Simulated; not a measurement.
# SiC/AlN/ZrN: a contact from a semiconductor to a metal, part 3 of 5

Aim: where the metal's Fermi level sits in the semiconductor's gap in SiC/AlN/ZrN, and what the stack passes. The semiconductor is SiC zinc blende(111), undoped, with its far face capped by hydrogen, and the metal is ZrN rock salt(111), with AlN wurtzite(0001) between them (whole bilayers). After relaxation the nearest pair at the metal is Zr–Al at 3.04 Å, at a slant. The common net has a side of 3.114 Å, which strains the semiconductor by +0.5 %, the layer between by -0.5 % and the metal by -4.3 %, against typed lattice constants near PBE's. The first steps treat the bulk crystals alone.

PBE DFT, plane waves, PAW files (the session's first sound run).

So far: Starting point; The strained electrode, electrode SiC zinc blende(111); Layer spacing of the electrode, electrode ZrN rock salt(111); Relaxation.

## 4. Relaxation (continued)

Relaxation path:

```
step  energy less that of the first step (eV)  largest force component (eV/Å)
   1                                   0.0000                          1.1851
   2                                  -0.1232                          0.6731
   3                                  -0.1828                          0.4270
   4                                  -0.1905                          0.1602
   5                                  -0.1910                          0.0580
   6                                  -0.1913                          0.0267
```

Forces are held to the 6 operations that the run works with; a distortion that breaks them can't arise in this run.

The atoms that moved most (Å):

```csv
atom,dx,dy,dz,length
N7,0.000,0.000,-0.102,0.102
N16,0.000,0.000,0.090,0.090
N9,0.000,0.000,-0.085,0.085
Zr15,0.000,0.000,0.082,0.082
Zr17,0.000,0.000,0.070,0.070
N11,0.000,0.000,-0.064,0.064
Al14,0.000,0.000,0.050,0.050
Si6,0.000,0.000,-0.049,0.049
```

Final coordinates:

```cif
data_structure
_symmetry_space_group_name_H-M 'P 1'
_symmetry_Int_Tables_number 1
_cell_length_a 3.1140
_cell_length_b 3.1140
_cell_length_c 39.5738
_cell_angle_alpha 90.000
_cell_angle_beta 90.000
_cell_angle_gamma 120.000
_cell_volume 332.33
loop_
_atom_site_label
_atom_site_type_symbol
_atom_site_fract_x
_atom_site_fract_y
_atom_site_fract_z
_atom_site_occupancy
C1 C 0.00000 0.00000 0.20278 1
Si2 Si 0.33333 0.66667 0.21769 1
C3 C 0.33333 0.66667 0.26569 1
Si4 Si 0.66667 0.33333 0.28116 1
C5 C 0.66667 0.33333 0.32954 1
Si6 Si 0.00000 0.00000 0.34414 1
N7 N 0.00000 0.00000 0.39005 1
Al8 Al 0.33333 0.66667 0.40686 1
N9 N 0.33333 0.66667 0.45413 1
Al10 Al 0.00000 0.00000 0.47106 1
N11 N 0.00000 0.00000 0.51833 1
Al12 Al 0.33333 0.66667 0.53523 1
N13 N 0.33333 0.66667 0.58247 1
Al14 Al 0.00000 0.00000 0.59988 1
Zr15 Zr 0.33333 0.66667 0.66169 1
N16 N 0.66667 0.33333 0.69645 1
Zr17 Zr 0.00000 0.00000 0.73050 1
N18 N 0.33333 0.66667 0.76443 1
Zr19 Zr 0.66667 0.33333 0.79875 1
H20 H 0.00000 0.00000 0.17482 1
```

This step gave:

* free energy: -19699.1292 eV
* Fermi energy: 7.224 eV

The largest force component on a free atom ends at 0.027 eV/Å. At one or more of this run's solves the program warned of density in the dipole ramp over its bound, where dipole, forces and levels can be off.

## 5. The contact's transmission, atomic planes in the barrier 4, gap between the electrodes 7.49 Å

This step: PBE DFT, plane waves, PAW files; ballistic transmission by layer matching between semi-infinite leads.

System of this step: SiC/AlN/ZrN. The cell holds 32 atoms: 7 C, 7 Si, 8 N, 2 Al, 7 Zr and 1 H. Its edges and angles: a = 3.114 Å, b = 3.114 Å, c = 54.790 Å, α = 90.0°, β = 90.0°, γ = 120.0°. Regions: left electrode, 14 atoms (7 C and 7 Si); barrier, 4 atoms (2 N and 2 Al); right electrode, 13 atoms (7 Zr and 6 N). Vacuum lies along c.

The semiconductor is one lead and the metal the other. The lead's open channels mark its band edges against the Fermi level.

Input file input.yaml:

```yaml
crystal:
  lattice:
    - [3.114, 0.0, 0.0]
    - [-1.557, 2.6968031074, 0.0]
    - [0.0, 0.0, 54.7902529214]
  atoms:
    - { symbol: C, position: [0.66666667, 0.33333333, 0.1478365141] }
    - { symbol: Si, position: [0.0, 0.0, 0.1593089067] }
    - { symbol: C, position: [0.0, 0.0, 0.1939385856] }
    - { symbol: Si, position: [0.33333333, 0.66666667, 0.2054109781] }
    - { symbol: C, position: [0.33333333, 0.66666667, 0.2400406571] }
    - { symbol: Si, position: [0.66666667, 0.33333333, 0.2515130496] }
    - { symbol: C, position: [0.66666667, 0.33333333, 0.2861427285] }
    - { symbol: Si, position: [0.0, 0.0, 0.2976151211] }
    - { symbol: C, position: [0.0, 0.0, 0.3322448] }
    - { symbol: Si, position: [0.33333333, 0.66666667, 0.3437171925] }
    - { symbol: C, position: [0.33333333, 0.66666667, 0.3783468715] }
    - { symbol: Si, position: [0.66666667, 0.33333333, 0.389819264] }
    - { symbol: C, position: [0.66666667, 0.33333333, 0.4247588312] }
    - { symbol: Si, position: [0.0, 0.0, 0.4353076152] }
    - { symbol: "N", position: [0.0, 0.0, 0.4684695813] }
    - { symbol: Al, position: [0.33333333, 0.66666667, 0.4806079644] }
    - { symbol: "N", position: [0.33333333, 0.66666667, 0.5147506671] }
    - { symbol: Al, position: [0.0, 0.0, 0.5273306869] }
    - { symbol: Zr, position: [0.33333333, 0.66666667, 0.5719708656] }
    - { symbol: "N", position: [0.66666667, 0.33333333, 0.597082543] }
    - { symbol: Zr, position: [0.0, 0.0, 0.6216695255] }
    - { symbol: "N", position: [0.33333333, 0.66666667, 0.6467265779] }
    - { symbol: Zr, position: [0.66666667, 0.33333333, 0.6717836303] }
    - { symbol: "N", position: [0.0, 0.0, 0.6968406827] }
    - { symbol: Zr, position: [0.33333333, 0.66666667, 0.7218977351] }
    - { symbol: "N", position: [0.66666667, 0.33333333, 0.7469547875] }
    - { symbol: Zr, position: [0.0, 0.0, 0.7720118399] }
    - { symbol: "N", position: [0.33333333, 0.66666667, 0.7970688923] }
    - { symbol: Zr, position: [0.66666667, 0.33333333, 0.8221259447] }
    - { symbol: "N", position: [0.0, 0.0, 0.8471829971] }
    - { symbol: Zr, position: [0.33333333, 0.66666667, 0.8722400495] }
    - { symbol: H, position: [0.66666667, 0.33333333, 0.1277599505] }
kpoints:
  mp_grid: { grid: [12, 12, 1] }
scf:
  occupations: { method: fermi_dirac, width: 0.1 }
  max_iter: 150
hamiltonian:
  xc: pbe
efield:
  axis: 3
  dipole_correction: true
output:
  transmission:
    kmesh: [18, 18]
    e_range: [-2.5, 2.5]
    de: 0.05
    leads: [[5, 7], [24, 26]]
  dos: { projected: true, e_range: [-6, 5], de: 0.05 }
  write_potential: true
  write_density: true
  volumetric_format: npy
  elf: true
```

On the command line:

```console
$ dft run input.yaml --threads 4 --pin off --max-ram 16384MiB --backend cpu --events-out ev --progress --plain --runs-dir out
```

Numbers of over 12 decimals in the logs are rounded to 6 here.

Log:

```text
[...]
Crystal: 32 atoms, lattice volume = 460.120 Å³
Basis set: ecut = 420 eV, 8955 PW (Γ)
Bands: 126, of which v1, the nominal top of the filled ones, is band 94 counted from 1 (93 counted from 0)
Symmetry: 6 space group operations
[...]
k-points: 19 of 144 (time reversal used)
[...]
SCF iter   1: F=—  HF=-39684.833869 eV  |F-HF|=—  |Δ(HF+E_count)|=         —  Δρ=1.03e-2  dr2=5.15e1  ethr=1.77e-3  p=-0.069 e·Å  D=-2.71e-2 V/Å  ΔV_dip=1.48 eV  dr2_dipole=4.08e0  V_vac-E_F(+/−)=5.30/3.88 eV  ⟨swp⟩=8.9  Hψ=12654  notcnv=0  defer=122
[...]
SCF iter  15: F=-39684.112928 eV  HF=-39684.112928 eV  |F-HF|=4.11e-8  |Δ(HF+E_count)|=   1.03e-8  Δρ=1.33e-6  dr2=2.48e-8  ethr=5.35e-11  p=-0.080 e·Å  D=-3.13e-2 V/Å  ΔV_dip=1.71 eV  dr2_dipole=2.75e-8  V_vac-E_F(+/−)=4.45/2.76 eV  ⟨swp⟩=20.1  Hψ=11692  notcnv=0
[...]
SCF 1 converged in 15 iterations: F = -39684.112928 eV  dr2 = 2.48e-8
[...]
transmission: 171 of 1702 steps passed
transmission: 343 of 1702 steps passed
[...]
transmission: 1702 of 1702 steps passed
WARN: The output density's exchange-correlation potential varies sharply where the density is thin. Do not read a vacuum level from v_tot or v_xc, or from such a field of the output density. On a cell that repeats whose density bears no net charge and no dipole along the vacuum's axis use v_es (v_loc + v_h of the components); under efield.dipole_correction with no amplitude use v_es + v_field, which holds any externa [...]
SCF converged after 15 iterations
Free energy (F): -39684.112928 eV
[...]
Internal energy: -39683.904724 eV  (E = F + TS)
E sigma→0 (E₀):  -39684.008826 eV
Entropy (-TS):   -0.208204 eV (-6.506 meV/atom)
Fermi energy:    9.906749 eV
Dipole field:    D = -0.031416 V/Å  (p = -0.079883 e·Å, saw-weighted, corrected)
Work function:   Φ+ = 4.4534 eV (in doubt: plateau slope 1.5e-1 eV/Å)   Φ− = 2.7553 eV
[...]
--- Band table (eV; the first three rows and the last of 19) ---
  k-point 0: bands = [... 90 lower, 9.0978, 9.4156, 9.8215, 9.9312, 9.9312, 10.2860, 10.2860, 10.4128, ... 28 higher]
  k-point 1: bands = [... 90 lower, 9.1596, 9.4066, 9.5926, 9.9237, 10.1155, 10.1598, 10.4357, 10.4438, ... 28 higher]
  k-point 2: bands = [... 90 lower, 8.7355, 9.1020, 9.5450, 9.8548, 10.1193, 10.5262, 10.6490, 10.6495, ... 28 higher]
  k-point 18: bands = [... 90 lower, 9.7192, 9.8797, 10.8935, 10.9250, 10.9335, 11.0621, 11.5260, 11.5302, ... 28 higher]
--- Transmission ---
  basis      : 73 plane waves across, 46 finite elements along
  points     : 37, standing for a mesh of 18 x 18
  energies   : 101 from -2.500000 to 2.500000 eV about the Fermi level, 0.050000 eV apart; the leads are filled to 0.000000 eV, and channels, transmission and decay are at 0.000000 eV
  crystal 0  : C1Si1, at the sites [5, 7], period 2.5259 Å, over 16.42 Å; its Hamiltonian steps by up to 126.7 meV: too much for a lead, lay more layers or, if its atoms are ordered, name the step of that order
    offset         : up to 0.0000 Å between an atom of the period and one for which it stands
    channels       : 2.777778e-2 a spin
    conductance    : none, the energies end too early or step too widely for 300 K: set another output.transmission.e_range or a lower de, or, where they end at an eighth of basis.ecutwfc, a higher one
    slowest decay  : 0.0689 /Å at (0.4444, 0.0556)
  crystal 1  : Zr1N1, at the sites [24, 26], period 2.7458 Å, over 15.10 Å; its Hamiltonian steps by up to 42.0 meV: too much for a lead, lay more layers or, if its atoms are ordered, name the step of that order
[...]
channels       : 1.203704e0 a spin
[...]
slowest decay  : 0.0158 /Å at (0.2778, 0.2778)
  junction   : crystal 0 to crystal 1, 16.94 to 39.38 Å
    transmission   : 1.022399e-4 a spin
[...]
```

It took 2.4 min on 4 threads of Arm Neoverse V2, shared host; peak memory 2.3 GiB; 9.2 min of CPU time.

Numbers from this step:

- free energy: -39684.1129 eV
- Fermi energy: 9.907 eV
- level to which the leads are filled: 0 eV from the Fermi level
- transmission at the Fermi level (a spin, zone mean): 1.02e-4
- channels of the lower lead: 0.02778
- channels of the upper lead: 1.204
- potential step in the lower lead: 126.7 meV
- potential step in the upper lead: 42 meV

One spin. Transmission, zone mean against energy, zero at the Fermi level:

```csv
energy (eV),"transmission, zone mean"
-2.50,2.5e-4
-2.35,3.8e-4
-2.25,2.2e-4
-2.10,0
-1.95,3.5e-4
-1.80,0
-1.70,0
-1.55,0
-1.40,0
-1.30,0
-1.15,0
-1.00,0
-0.90,0
-0.75,0
-0.60,0
-0.45,0
-0.35,0
-0.20,0
-0.05,4.2e-5
0.00,1.0e-4
0.05,1.2e-4
0.20,2.4e-4
0.35,4.6e-4
0.45,6.3e-4
0.60,0.00108
0.75,0.00198
0.90,0.00472
1.00,0.00963
1.15,0.0229
1.30,0.0494
1.40,0.0571
1.55,0.0644
1.70,0.0780
1.80,0.0636
1.95,0.0969
2.10,0.0812
2.25,0.0993
2.35,0.142
2.40,0.143
2.50,0.141
```

One spin. Table of open channels, zone mean by energy, zero at the Fermi level:

```csv
energy (eV),lower lead,upper lead
-2.400,0.806,0.231
-2.200,0.620,0.287
-2.000,0.435,0.417
-1.800,0.287,0.417
-1.600,0.0648,0.565
-1.400,0,0.620
-1.200,0,0.694
-1.000,0,0.772
-0.800,0,0.957
-0.600,0,0.994
-0.400,0,1.03
-0.200,0,1.09
0.000,0.0278,1.20
0.200,0.0648,1.35
0.400,0.120,1.48
0.600,0.176,1.52
0.800,0.213,1.61
1.000,0.306,1.59
1.200,0.343,1.54
1.400,0.398,1.63
1.600,0.491,1.69
1.800,0.565,1.65
2.000,0.602,1.80
2.200,0.713,2.00
2.400,0.861,1.98
```

Transmission over k1 and k2. At 0.0000 eV from the Fermi level.

Ten even steps from '_' (0.00 × 1e-3) to '@' (4.60 × 1e-3):
```
__**______________**________________
____________________________________
____________________________________
____________________________________
____________________________________
____________________________________
____________________________________
____________________________________
@@**______________________________**
____________________________________
____________________________________
____________________________________
____________________________________
____________________________________
____________________________________
____________________________________
__________________**______________**
@@________________@@________________
```
Columns: k1 (b1) from -0.5 to 0.444; rows upwards: k2 (b2) from -0.5 to 0.444.

Projected DOS an atom over height of the atomic layer and energy from the Fermi level. Layers: H C Si C Si C Si C Si C Si C Si C Si N Al N Al Zr N Zr N Zr N Zr N Zr N Zr N Zr; projections on atoms miss part of the total, and the computed bands can run out at the top of the range; a column is the mean of 2 neighbouring layers, the last of those left over.

Values in states/eV, 22 rows by 16 columns, each cell a mean:
```
0.11 0.21 0.13 0.11 0.11 0.11 0.12 0.12 0.14 0.59 0.46 0.55 0.56 0.55 0.40 0.40
0.13 0.22 0.19 0.21 0.21 0.24 0.20 0.14 0.11 0.54 0.84 0.91 0.92 0.92 0.88 0.49
0.22 0.38 0.34 0.34 0.33 0.33 0.40 0.35 0.30 0.51 0.86 0.90 0.93 0.91 0.88 0.93
0.17 0.28 0.35 0.37 0.36 0.32 0.33 0.36 0.36 0.96 0.75 0.65 0.64 0.66 0.73 0.89
0.13 0.15 0.15 0.15 0.18 0.23 0.26 0.28 0.28 0.74 0.72 0.75 0.78 0.77 0.74 0.73
0.11 0.14 0.16 0.16 0.16 0.18 0.22 0.26 0.21 0.53 0.64 0.60 0.56 0.55 0.63 0.90
0.03 0.09 0.12 0.10 0.12 0.15 0.13 0.16 0.13 0.61 0.54 0.48 0.48 0.52 0.58 0.67
0.01 0.05 0.09 0.08 0.08 0.09 0.11 0.13 0.12 0.57 0.44 0.42 0.40 0.38 0.47 0.47
0.01 0.02 0.05 0.06 0.06 0.07 0.10 0.11 0.08 0.38 0.37 0.36 0.36 0.35 0.37 0.48
0.00 0.00 0.01 0.02 0.02 0.04 0.05 0.05 0.04 0.32 0.34 0.28 0.39 0.33 0.26 0.92
0.00 0.00 0.00 0.00 0.01 0.02 0.03 0.03 0.03 0.30 0.18 0.33 0.24 0.32 0.19 0.93
0.00 0.00 0.00 0.00 0.00 0.00 0.00 0.00 0.04 0.44 0.17 0.25 0.24 0.26 0.20 0.65
0.01 0.01 0.00 0.00 0.00 0.00 0.00 0.01 0.08 0.68 0.21 0.17 0.21 0.15 0.25 0.50
0.17 0.12 0.10 0.10 0.06 0.02 0.01 0.02 0.21 0.94 0.22 0.12 0.12 0.12 0.20 0.23
0.24 0.30 0.35 0.34 0.28 0.16 0.05 0.01 0.05 0.24 0.16 0.12 0.10 0.12 0.14 0.10
0.34 0.53 0.55 0.52 0.48 0.39 0.17 0.05 0.08 0.03 0.03 0.04 0.05 0.05 0.04 0.02
0.34 0.58 0.53 0.47 0.54 0.54 0.40 0.15 0.45 0.07 0.09 0.16 0.19 0.18 0.15 0.08
0.33 0.66 0.50 0.58 0.53 0.61 0.62 0.29 0.63 0.19 0.32 0.44 0.42 0.40 0.42 0.33
0.32 0.59 0.51 0.55 0.53 0.51 0.58 0.48 0.52 0.28 0.71 0.72 0.74 0.73 0.64 0.74
0.31 0.48 0.55 0.51 0.56 0.54 0.59 0.75 0.77 0.42 1.45 1.49 1.53 1.52 1.45 1.30
0.36 0.38 0.42 0.37 0.39 0.48 0.48 0.71 0.62 0.38 1.38 1.13 1.12 1.11 1.23 1.20
0.42 0.34 0.35 0.38 0.41 0.39 0.47 0.74 0.41 0.28 0.81 0.69 0.69 0.71 0.73 0.67
```
Columns: height of the atomic layer (Å) from 7.55 to 47.1 (not evenly spaced); rows upwards: energy from the Fermi level (eV) from -6 to 5.

ELF in the ca plane at fractional y = 0.667, with atoms of Si and C and Al and N and Zr within 0.2 Å of it. It is the smooth field of the valence electrons, not physical close to the nuclei.

Ten even steps from '0' (0.00) to '9' (0.92), each cell a mean:
```
00000000000000001344579984346776311355434579
00000000000000001344579985346776201245334689
00000000000000000122357863236787324688732357
00000000000000000000123431125664378788841123
00000000000000000000000100013222499525740000
00000000000000000000000000013222499515740000
00000000000000000000012321124653378778841012
00000000000000000112247763235786335688732357
```
Columns run along c (16.0 Å, from fractional 0.00 to 0.29 of the cell), rows up along a (3.1 Å). Atoms in or near the plane, at fractional coordinates: Si at (0.21, 0.33), C at (0.24, 0.33).

Electrostatic potential energy in the ca plane at fractional y = 0.667, with atoms of Si and C and Al and N and Zr within 0.2 Å of it. With pseudopotentials it is smooth inside the atoms' cores, unlike the true potential.

Values in eV, 5 rows by 16 columns, each cell a mean:
```
  8  10   8   0   7   1   3   9   8  10   3   3  10   7   8   0
  4   6   8   3   9   5   6   7   2   9   5   6   7  -3   7   3
-24 -18 -18  -4  11  10   9   0  -5  -3 -22   9  -8 -46  -3   8
-33 -26 -30 -10  11  10   9  -1  -2  -9 -36   9 -13 -54  -6   9
 -3  -1   4   4  10   7   7   5  -3   7   2   8   3 -17   4   5
```
Columns run along c (16.0 Å, from fractional 0.33 to 0.62 of the cell; values clipped at the 3rd and 97th percentile), rows up along a (3.1 Å). Atoms in or near the plane, at fractional coordinates: Si at (0.34, 0.33), C at (0.38, 0.33), Al at (0.48, 0.33), N at (0.51, 0.33), Zr at (0.57, 0.33).

Valence density in the ca plane at fractional y = 0.667, with atoms of Si and C and Al and N and Zr within 0.2 Å of it. It is the smooth field of the valence electrons, not physical close to the nuclei.

Ten even steps from '0' (0.1 e/Å³) to '9' (3.9 e/Å³), each cell a mean:
```
00011100001000000000000000000111121000001111
00111100001000000000000000000111121000012211
00001000000000000100000001100000010000001100
00000000000000013421000036630000000133210000
00000000000000137851000279971000001378510000
00000000000000137962000289971000001378510000
00000000000000013431000147741000000134210000
00000000000000000110000011110000000011000000
```
Columns run along c (16.0 Å, from fractional 0.40 to 0.70 of the cell), rows up along a (3.1 Å). Atoms in or near the plane, at fractional coordinates: Al at (0.48, 0.33), N at (0.51, 0.33), Zr at (0.57, 0.33), N at (0.65, 0.33).

The semiconductor's channels close between -1.55 and -0.15 eV. In the worse lead the potential repeats within 127 meV, which the program flags as too much for a lead, so a field runs through the lead, as a polar stacking gives, or the lead is short. At one or more of this run's solves the program warned of density in the dipole ramp over its bound, where dipole, forces and levels can be off.

(Continued in part 4 of 5.)

[Logs are printed without paths, hosts, clocks, repeated set-up lines and the standing remarks that a program may print on its own settings, such as how far it seeks lower states.]

[Hosts, paths, dates, database ids (printed as entryN), source tags and the programs' standing remarks are cut or masked in the printed files.]
